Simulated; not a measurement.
**Ta/BP/Ta: the effect of an inserted layer**

What does a monolayer at the interface do to tunnelling in Ta/BP/Ta? Both electrodes are Ta bcc(001); the barrier is BP zinc blende(001) (B and B faces). In the first transport cell, after relaxation, the nearest pair of electrode and barrier is Ta–B at 2.46 Å, at a slant, at the lower face and Ta–B at 2.46 Å, at a slant, at the upper one. Added layers are forced onto the same net, whatever their own spacing. All share a net of side 3.31 Å, which strains the lower electrode by +0.0 % and the barrier by +2.9 %, against typed lattice constants near PBE's. The first steps treat the bulk electrodes alone.

Method: PBE DFT, plane waves, PAW files, in the first sound run; inputs show where later runs differ.

Report form: the programs' logs are mostly left out.

### 1. The structure

The structure is cubic, space group Im-3m (No. 229). Conventional cell: a = 3.310 Å, b = 3.310 Å, c = 3.310 Å, α = 90.00°, β = 90.00°, γ = 90.00°. Nearest to Ta lie 8 Ta at 2.87 Å.

As a file:

```cif
data_structure
_symmetry_space_group_name_H-M 'Im-3m'
_symmetry_Int_Tables_number 229
_cell_length_a 3.3100
_cell_length_b 3.3100
_cell_length_c 3.3100
_cell_angle_alpha 90.000
_cell_angle_beta 90.000
_cell_angle_gamma 90.000
_cell_volume 36.26
loop_
_atom_site_label
_atom_site_type_symbol
_atom_site_symmetry_multiplicity
_atom_site_Wyckoff_symbol
_atom_site_fract_x
_atom_site_fract_y
_atom_site_fract_z
_atom_site_occupancy
Ta1 Ta 2 a 0.00000 0.00000 0.00000 1
```

### 2. The strained electrode

The electrode is held to the junction's net and relaxed along the normal; its spacing is used for the ideal lead layers.

File input.yaml:

```yaml
crystal:
  lattice:
    - [3.31, 0.0, 0.0]
    - [0.0, 3.31, 0.0]
    - [0.0, 0.0, 3.31]
  atoms:
    - { symbol: Ta, position: [0.0, 0.0, 0.0] }
    - { symbol: Ta, position: [0.5, 0.5, 0.5] }
kpoints:
  mp_grid: { grid: [10, 10, 9] }
scf:
  occupations: { method: fermi_dirac, width: 0.1 }
  max_iter: 150
hamiltonian:
  xc: pbe
relax:
  f_tol: 0.01
  max_steps: 40
  cell: { fix: [a, b, angles] }
```

Launch:

```console
$ dft run input.yaml --threads 4 --pin off --max-ram 12288MiB --backend cpu --events-out ev --progress --plain --runs-dir out
```

It took 3.5 s on 4 threads of AMD EPYC 7R32 (Zen 2), shared host; peak memory 0.41 GiB.

The steps of the relaxation:

```
step  energy less that of the first step (eV)  largest force component (eV/Å)  pressure (GPa)  volume (Å³)
   1                                   0.0000                          0.0000            2.05        36.26
   2                                   0.0061                          0.0000           -2.55        37.14
   3                                  -0.0018                          0.0000            0.41        36.57
   4                                  -0.0018                          0.0000            0.49        36.55
  5*                                  -0.0019                          0.0000            0.50        36.55
```

Relaxation steps marked * repeat the geometry before them on a plane-wave basis chosen anew for their cell, so energy and pressure can jump there. Relaxation step 2 was tried and not accepted.

```
     cell as run  before  after  change
           a (Å)   3.310  3.310  +0.0 %
           b (Å)   3.310  3.310  +0.0 %
           c (Å)   3.310  3.336  +0.8 %
volume (Å³/atom)   18.13  18.28  +0.8 %
```

Final coordinates:

```xyz
2
Lattice="3.3100 0.0000 0.0000 0.0000 3.3100 0.0000 0.0000 0.0000 3.3361" Properties=species:S:1:pos:R:3 pbc="T T T"
Ta    0.0000    0.0000    0.0000
Ta    1.6550    1.6550    1.6680
```

Numbers from this step:

```
free energy  : -19864.5420 eV
Fermi energy : 18.35 eV
pressure     : 0.4954 GPa
```

The cell grew by 0.8 % in volume.

### 3. Relaxation, 17 atoms

System of this step: Ta/BP/Ta. The cell holds 17 atoms: 8 Ta, 5 B and 4 P. Cell: a = 3.310 Å, b = 3.310 Å, c = 37.065 Å, α = 90.0°, β = 90.0°, γ = 90.0°. Vacuum lies along c.

Tunnelling depends exponentially on distance, so the interfaces are relaxed first. A short slab in vacuum serves: only the barrier and the layers next to it are taken over, and later cells can add or drop layers in the barrier's middle. The dipole correction removes the field that unlike faces would set up across the vacuum.

File input.yaml:

```yaml
crystal:
  lattice:
    - [3.31, 0.0, 0.0]
    - [0.0, 3.31, 0.0]
    - [0.0, 0.0, 37.0646867363]
  atoms:
    - { symbol: Ta, position: [0.5, 0.5, 0.2158388672] }
    - { symbol: Ta, position: [0.0, 0.0, 0.2604905329] }
    - { symbol: Ta, position: [0.5, 0.5, 0.3051421986] }
    - { symbol: Ta, position: [0.0, 0.0, 0.3497938642] }
    - { symbol: B, position: [0.5, 0.5, 0.3797165829] }
    - { symbol: P, position: [0.0, 0.5, 0.4097874371] }
    - { symbol: B, position: [0.0, 0.0, 0.4398582914] }
    - { symbol: P, position: [0.5, 0.0, 0.4699291457] }
    - { symbol: B, position: [0.5, 0.5, 0.5] }
    - { symbol: P, position: [0.0, 0.5, 0.5300708543] }
    - { symbol: B, position: [0.0, 0.0, 0.5601417086] }
    - { symbol: P, position: [0.5, 0.0, 0.5902125629] }
    - { symbol: B, position: [0.5, 0.5, 0.6202834171] }
    - { symbol: Ta, position: [0.0, 0.0, 0.6502061358] }
    - { symbol: Ta, position: [0.5, 0.5, 0.6948578014] }
    - { symbol: Ta, position: [0.0, 0.0, 0.7395094671] }
    - { symbol: Ta, position: [0.5, 0.5, 0.7841611328] }
kpoints:
  mp_grid: { grid: [8, 8, 1] }
scf:
  occupations: { method: fermi_dirac, width: 0.1 }
  max_iter: 150
hamiltonian:
  xc: pbe
efield:
  axis: 3
  dipole_correction: true
relax:
  f_tol: 0.04
  max_steps: 60
output:
  forces: true
```

It took 87 s on 4 threads; peak memory 1.5 GiB; 5.6 min of CPU time.

The steps of the relaxation:

```
step  energy less that of the first step (eV)  largest force component (eV/Å)
   1                                   0.0000                          1.6710
   2                                  -0.5985                          1.0486
   3                                  -0.7633                          0.5716
   4                                  -0.8299                          0.1334
   5                                  -0.8336                          0.0594
   6                                  -0.8345                          0.0183
```

The run keeps the 4 symmetry operations that it works with, so distortions that break them were not tested.

The atoms that moved most (Å):

```
atom     dx     dy      dz  length
Ta17  0.000  0.000  -0.392   0.392
 Ta1  0.000  0.000   0.392   0.392
 Ta4  0.000  0.000   0.264   0.264
Ta14  0.000  0.000  -0.264   0.264
Ta16  0.000  0.000  -0.224   0.224
 Ta2  0.000  0.000   0.224   0.224
 Ta3  0.000  0.000   0.201   0.201
Ta15  0.000  0.000  -0.201   0.201
```

The relaxed structure:

```cif
data_structure
_symmetry_space_group_name_H-M 'P 1'
_symmetry_Int_Tables_number 1
_cell_length_a 3.3100
_cell_length_b 3.3100
_cell_length_c 37.0647
_cell_angle_alpha 90.000
_cell_angle_beta 90.000
_cell_angle_gamma 90.000
_cell_volume 406.08
loop_
_atom_site_label
_atom_site_type_symbol
_atom_site_fract_x
_atom_site_fract_y
_atom_site_fract_z
_atom_site_occupancy
Ta1 Ta 0.50000 0.50000 0.22641 1
Ta2 Ta 0.00000 0.00000 0.26653 1
Ta3 Ta 0.50000 0.50000 0.31055 1
Ta4 Ta 0.00000 0.00000 0.35692 1
B5 B 0.50000 0.50000 0.37743 1
P6 P 0.00000 0.50000 0.41083 1
B7 B 0.00000 0.00000 0.44031 1
P8 P 0.50000 0.00000 0.46995 1
B9 B 0.50000 0.50000 0.50000 1
P10 P 0.00000 0.50000 0.53005 1
B11 B 0.00000 0.00000 0.55969 1
P12 P 0.50000 0.00000 0.58917 1
B13 B 0.50000 0.50000 0.62257 1
Ta14 Ta 0.00000 0.00000 0.64308 1
Ta15 Ta 0.50000 0.50000 0.68945 1
Ta16 Ta 0.00000 0.00000 0.73347 1
Ta17 Ta 0.50000 0.50000 0.77359 1
```

Numbers from this step:

* free energy: -83259.8954 eV
* Fermi energy: 7.932 eV

The largest force component on a free atom ends at 0.018 eV/Å. At one or more of this run's solves the program warned of density in the dipole ramp over its bound, where dipole, forces and levels can be off.

### 4. Transmission over a wide range of energy, inserted clean, atomic planes in the barrier 9

This step: PBE DFT, plane waves, PAW files; ballistic transmission by layer matching between semi-infinite leads.

System of this step: Ta/BP/Ta. The cell holds 31 atoms: 22 Ta, 5 B and 4 P. Its edges and angles: a = 3.310 Å, b = 3.310 Å, c = 58.068 Å, α = 90.0°, β = 90.0°, γ = 90.0°. Regions: left electrode, 11 atoms (11 Ta); barrier, 9 atoms (5 B and 4 P); right electrode, 11 atoms (11 Ta). Vacuum lies along c.

The relaxed core is set between ideal electrode layers (this cell holds 9 atomic planes between the electrodes; where that differs from the relaxed slab, whole periods were copied in or cut out without a new relaxation), which the solver continues as semi-infinite leads. A wide energy window on a coarse mesh (10×10) shows where the Fermi level lies against the barrier's bands; the projected density of states shows how far the metals' states reach in.

File input.yaml:

```yaml
crystal:
  lattice:
    - [3.31, 0.0, 0.0]
    - [0.0, 3.31, 0.0]
    - [0.0, 0.0, 58.0679381118]
  atoms:
    - { symbol: Ta, position: [0.0, 0.0, 0.1205484511] }
    - { symbol: Ta, position: [0.5, 0.5, 0.149273888] }
    - { symbol: Ta, position: [0.0, 0.0, 0.177999325] }
    - { symbol: Ta, position: [0.5, 0.5, 0.2067247619] }
    - { symbol: Ta, position: [0.0, 0.0, 0.2354501988] }
    - { symbol: Ta, position: [0.5, 0.5, 0.2641756357] }
    - { symbol: Ta, position: [0.0, 0.0, 0.2929010726] }
    - { symbol: Ta, position: [0.5, 0.5, 0.3216265095] }
[... 19 atom lines left out ...]
    - { symbol: Ta, position: [0.5, 0.5, 0.7932752381] }
    - { symbol: Ta, position: [0.0, 0.0, 0.822000675] }
    - { symbol: Ta, position: [0.5, 0.5, 0.850726112] }
    - { symbol: Ta, position: [0.0, 0.0, 0.8794515489] }
kpoints:
  mp_grid: { grid: [8, 8, 1] }
scf:
  occupations: { method: fermi_dirac, width: 0.1 }
  max_iter: 150
hamiltonian:
  xc: pbe
output:
  transmission:
    kmesh: [10, 10]
    e_range: [-4, 2]
    de: 0.1
    leads: [[4, 5], [25, 26]]
  dos: { projected: true, e_range: [-6, 5], de: 0.05 }
  write_potential: true
  write_density: true
  volumetric_format: npy
```

Run time: 3.6 min. Hardware: 4 threads; peak memory 3.6 GiB.

This step gave:

| Property | Result |
| --- | --- |
| free energy | -222311.4560 eV |
| Fermi energy | 12.54 eV |
| level to which the leads are filled | 0 eV from the Fermi level |
| transmission at the Fermi level (a spin, zone mean) | 0.02581 |
| channels of the lower lead | 2.27 |
| channels of the upper lead | 2.27 |
| potential step in the lower lead | 20.5 meV |
| potential step in the upper lead | 11.7 meV |

One spin. Table of transmission, zone mean by energy, zero at the Fermi level:

```
energy (eV)  transmission, zone mean
      -4.00                    0.345
      -3.80                    0.304
      -3.60                    0.206
      -3.50                    0.400
      -3.40                    0.277
      -3.20                    0.193
      -3.10                    0.235
      -3.00                    0.198
      -2.90                    0.238
      -2.80                    0.156
      -2.60                    0.132
      -2.30                    0.109
      -2.10                   0.0718
      -1.90                   0.0949
      -1.70                   0.0328
      -1.50                   0.0152
      -1.30                   0.0187
      -1.10                   0.0199
      -0.90                   0.0153
      -0.70                   0.0475
      -0.50                   0.0221
      -0.30                   0.0230
      -0.10                   0.0256
       0.00                   0.0258
       0.10                   0.0312
       0.30                   0.0346
       0.60                   0.0690
       0.80                   0.0841
       1.00                    0.179
       1.20                    0.109
       1.40                   0.0734
       1.60                    0.108
       1.80                    0.214
       2.00                    0.321
```

One spin. Open channels, zone mean against energy, zero at the Fermi level:

```
energy (eV)  lower lead  upper lead
      -4.00        1.03        1.03
      -3.70        1.29        1.29
      -3.40        1.45        1.45
      -3.10        1.49        1.49
      -2.90        1.69        1.69
      -2.60        1.23        1.23
      -2.30        0.87        0.87
      -2.00        0.55        0.55
      -1.70        0.75        0.75
      -1.40        1.97        1.97
      -1.10        2.19        2.19
      -0.90        2.23        2.23
      -0.60        2.35        2.35
      -0.30        2.91        2.91
       0.00        2.27        2.27
       0.30        1.75        1.75
       0.60        1.47        1.47
       0.90        1.02        1.02
       1.10        0.78        0.78
       1.40         0.7         0.7
       1.70        1.12        1.12
       2.00        1.56        1.56
```

Transmission over k1 and k2. At 0.0000 eV from the Fermi level.

Ten even steps from '_' (0.000) to '@' (0.133):
```
________::__::______
______..__--__..____
____..__@@::@@__..__
**::__@@__..__@@__::
____--::..__..::--__
**::__@@__..__@@__::
____..__@@::@@__..__
______..__--__..____
________::__::______
________**__**______
```
Columns: k1 (b1) from -0.5 to 0.4; rows upwards: k2 (b2) from -0.5 to 0.4.

Open channels of the lower lead over k1 and k2. At 0.0000 eV from the Fermi level.

Ten even steps from '_' (0.00) to '@' (5.00):
```
====__**%%@@%%**__==
____::::******::::__
==**::==******==::**
%%%%****::::::****%%
%%@@****::::::****@@
%%%%****::::::****%%
==**::==******==::**
____::::******::::__
====__**%%@@%%**__==
====__==%%%%%%==__==
```
Columns: k1 (b1) from -0.5 to 0.4; rows upwards: k2 (b2) from -0.5 to 0.4.

Projected DOS an atom over height of the atomic layer and energy from the Fermi level. Layers: Ta Ta Ta Ta Ta Ta Ta Ta Ta Ta Ta B P B P B P B P B Ta Ta Ta Ta Ta Ta Ta Ta Ta Ta Ta; projections on atoms miss part of the total, and the computed bands can run out at the top of the range; a column is the mean of 2 neighbouring layers, the last of those left over.

Ten even steps from '0' (0.04 states/eV) to '9' (2.64 states/eV), each cell a mean:
```
3222311110322224
4222221011322226
2111110000111113
2000121111200014
5111121000211128
6222210000222229
4444310000234434
5566410000356646
5555520000455546
5655520000365555
5555420000455555
4111320000321124
2112320001321122
3333210000233333
4333320111333344
2323210111232232
1222111211112221
1111111111111111
0111111111111110
0000011211100000
0000011221000000
0000001111000000
```
Columns: height of the atomic layer (Å) from 7.83 to 51.1 (not evenly spaced); rows upwards: energy from the Fermi level (eV) from -6 to 2.55.

At the Fermi level the transmission is 0.026, as a zone mean for one spin on this coarse mesh. At the Fermi level the layers of this cell's barrier hold from 0.051 to 0.16 states an eV and atom: none is empty there, through tails of the electrodes' states or through bands of its own. In the worse lead the potential repeats within 20 meV, which the program lets pass.

### 5. Conductance, inserted clean, atomic planes in the barrier 9

The conductance needs T(E) within ten thermal energies of the Fermi level, on steps under 1.5 kT, and a finer mesh (22×22), since the current can rest on few wavevectors.

input.yaml: that of step 4 with these lines changed.

```diff
@@ -46,9 +46,5 @@
   transmission:
-    kmesh: [10, 10]
-    e_range: [-4, 2]
-    de: 0.1
+    kmesh: [22, 22]
+    e_range: [-0.26, 0.27]
+    de: 0.0375
     leads: [[4, 5], [25, 26]]
-  dos: { projected: true, e_range: [-6, 5], de: 0.05 }
-  write_potential: true
-  write_density: true
-  volumetric_format: npy
```

The job ended after 7 min (4 threads; peak memory 3.1 GiB; 25 min of CPU time).

Numbers from this step:

One spin. The transmission, zone mean by energy, zero at the Fermi level:

```
energy (eV)  transmission, zone mean
     -0.260                   0.0234
     -0.223                   0.0271
     -0.185                   0.0279
     -0.147                   0.0274
     -0.110                   0.0303
     -0.072                   0.0371
     -0.035                   0.0384
      0.003                   0.0326
      0.040                   0.0297
      0.077                   0.0299
      0.115                   0.0358
      0.152                   0.0322
      0.190                   0.0392
      0.228                   0.0404
      0.265                   0.0395
```

One spin. Table of open channels, zone mean by energy, zero at the Fermi level:

```
energy (eV)  lower lead  upper lead
     -0.260        3.02        3.01
     -0.223        2.96        2.96
     -0.185        2.86        2.86
     -0.147        2.70        2.70
     -0.110        2.66        2.66
     -0.072        2.58        2.58
     -0.035        2.57        2.57
      0.003        2.50        2.50
      0.040        2.42        2.42
      0.077        2.31        2.31
      0.115        2.21        2.21
      0.152        2.15        2.15
      0.190        2.11        2.11
      0.228        2.03        2.03
      0.265        2.01        2.01
```

Transmission over k1 and k2. At 0.0025 eV from the Fermi level; zeros and values more than six decades under the largest are shown at that floor.

log10 of the mean of each cell. Values, 12 rows by 16 columns:
```
-3.8 -3.7 -3.7 -3.6 -3.0 -1.5 -1.1 -1.6 -2.1 -1.5 -1.1 -1.9 -3.2 -3.5 -3.7 -3.7
-3.5 -3.7 -4.1 -4.3 -2.4 -1.5 -1.4 -1.6 -1.6 -1.7 -1.4 -1.7 -2.7 -4.6 -4.1 -3.6
-3.1 -3.3 -3.1 -2.2 -1.9 -2.0 -1.6 -1.1 -1.3 -1.2 -1.9 -1.9 -2.0 -2.4 -3.4 -3.2
-1.7 -1.5 -1.5 -1.7 -2.2 -1.7 -1.1 -0.9 -1.2 -0.9 -1.2 -2.0 -2.1 -1.6 -1.5 -1.6
-1.2 -1.2 -1.4 -1.7 -1.3 -1.0 -0.9 -1.0 -1.4 -0.9 -1.0 -1.0 -1.4 -1.7 -1.3 -1.2
-2.0 -2.0 -1.7 -1.3 -1.2 -1.2 -1.3 -1.5 -1.9 -1.5 -1.2 -1.2 -1.2 -1.4 -1.9 -2.0
-1.4 -1.5 -1.7 -1.4 -1.1 -0.9 -0.9 -1.1 -1.6 -1.0 -1.0 -0.9 -1.1 -1.5 -1.7 -1.5
-1.3 -1.2 -1.3 -1.8 -1.9 -1.3 -1.0 -1.0 -1.3 -0.9 -1.1 -1.5 -2.0 -1.6 -1.2 -1.2
-2.5 -2.4 -2.1 -1.9 -2.0 -2.2 -1.3 -1.0 -1.3 -1.0 -1.6 -2.2 -1.9 -1.9 -2.2 -2.4
-3.6 -3.7 -4.5 -3.0 -2.1 -1.6 -1.7 -1.4 -1.4 -1.5 -1.7 -1.7 -2.2 -3.5 -4.6 -3.5
-3.6 -3.7 -3.9 -4.4 -3.1 -1.4 -1.2 -1.7 -1.9 -1.6 -1.1 -1.8 -3.3 -4.2 -3.8 -3.7
-4.1 -3.8 -3.5 -3.6 -2.8 -1.6 -1.1 -1.5 -2.2 -1.4 -1.2 -2.1 -3.1 -3.5 -3.5 -3.9
```
Columns: k1 (b1) from -0.5 to 0.455; rows upwards: k2 (b2) from -0.5 to 0.455.

G = 2.4e13 S/m² (1/G = 0.0420 Ω µm²). The largest error estimate is 49 %, from the leads' potential steps. In the worse lead the potential repeats within 20 meV, which the program lets pass, though it still puts 49 % of error on the junction's conductance through them. By hand, Landauer's formula with T at one energy: G = (e²/h) ΣT / A = 3.874e-5 S × 0.0652 / 10.96 Å² = 2.3e13 S/m², with T summed over both spins. The printed value averages T over the Fermi window and is 1.0 times this.

(Continued in part 2 of 3.)

[Logs are printed without paths, hosts, clocks, repeated set-up lines and the standing remarks that a program may print on its own settings, such as how far it seeks lower states.]

[Hosts, paths, dates, database ids (printed as entryN), source tags and the programs' standing remarks are cut or masked in the printed files.]
